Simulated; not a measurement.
Records of electronic-structure calculations.

```json
{"subject": "Simulated STM of Rh(110)-(1x2)-Pb surface alloy", "lattice_ang": [[7.6, 0.0, 0.0], [0.0, 2.687, 0.0], [0.0, 0.0, 22.738]], "atoms": [["Rh", 0.0, 0.0, 0.3738], ["Rh", 0.5, 0.0, 0.3738], ["Rh", 0.25, 0.5, 0.4329], ["Rh", 0.75, 0.5, 0.4329], ["Rh", 1.0, 0.0, 0.4895], ["Rh", 0.5, 0.0, 0.4908], ["Rh", 0.2513, 0.5, 0.5537], ["Rh", 0.7487, 0.5, 0.5537], ["Rh", 0.0, 1.0, 0.606], ["Pb", 0.5, 1.0, 0.6319]], "method": "plane-wave DFT, PBE, built-in PAW; Tersoff-Hamann images (and 1 further level or step)", "program": "unnamed code", "settings_of_one_run": "cutoff 420 eV, 8×22×1 k-mesh, Fermi-Dirac occupations, smearing width 0.05 eV, surface Rh(110)-(1x2)-Pb surface alloy, biases (-0.2, -0.7, -1.5, 0.2, 0.7, 1.5) V, heights (2.5, 4) Å, PAW set soft 2", "cost": "4 runs, 3.6 min in all on 4 threads of Intel Xeon Platinum 8488C (Sapphire Rapids), shared host (the runs of this entry)", "notes": "The program’s warnings: xc potential rough in thin density. The in-plane cell was held at the value typed in, not relaxed. Spin-orbit coupling is left out, which matters for the bands of elements this heavy.", "results": {"work_function": "4.08 eV", "filled_states_sample_bias_minus_0p2_v_setpoint_the_mean_density_at_2p5_a": "corrugation 1.0 Å, highest over Pb", "filled_states_sample_bias_minus_0p2_v_setpoint_the_mean_density_at_4_a": "corrugation 0.70 Å, highest over Pb", "filled_states_sample_bias_minus_0p7_v_setpoint_the_mean_density_at_2p5_a": "corrugation 0.98 Å, highest over Pb", "filled_states_sample_bias_minus_0p7_v_setpoint_the_mean_density_at_4_a": "corrugation 0.57 Å, highest over Pb", "filled_states_sample_bias_minus_1p5_v_setpoint_the_mean_density_at_2p5_a": "corrugation 0.94 Å, highest over Pb", "filled_states_sample_bias_minus_1p5_v_setpoint_the_mean_density_at_4_a": "corrugation 0.57 Å, highest over Pb", "empty_states_sample_bias_plus_0p2_v_setpoint_the_mean_density_at_2p5_a": "corrugation 0.52 Å, highest over Pb", "empty_states_sample_bias_plus_0p2_v_setpoint_the_mean_density_at_4_a": "corrugation 0.29 Å, highest over Pb", "empty_states_sample_bias_plus_0p7_v_setpoint_the_mean_density_at_2p5_a": "corrugation 0.60 Å, highest over Pb", "empty_states_sample_bias_plus_0p7_v_setpoint_the_mean_density_at_4_a": "corrugation 0.29 Å, highest over Pb", "empty_states_sample_bias_plus_1p5_v_setpoint_the_mean_density_at_2p5_a": "corrugation 0.80 Å, highest over Pb", "empty_states_sample_bias_plus_1p5_v_setpoint_the_mean_density_at_4_a": "corrugation 0.54 Å, highest over Pb"}}
```

[Logs are printed without paths, hosts, clocks, repeated set-up lines and the standing remarks that a program may print on its own settings, such as how far it seeks lower states.]

[Hosts, paths, dates, database ids (printed as entryN), source tags and the programs' standing remarks are cut or masked in the printed files.]
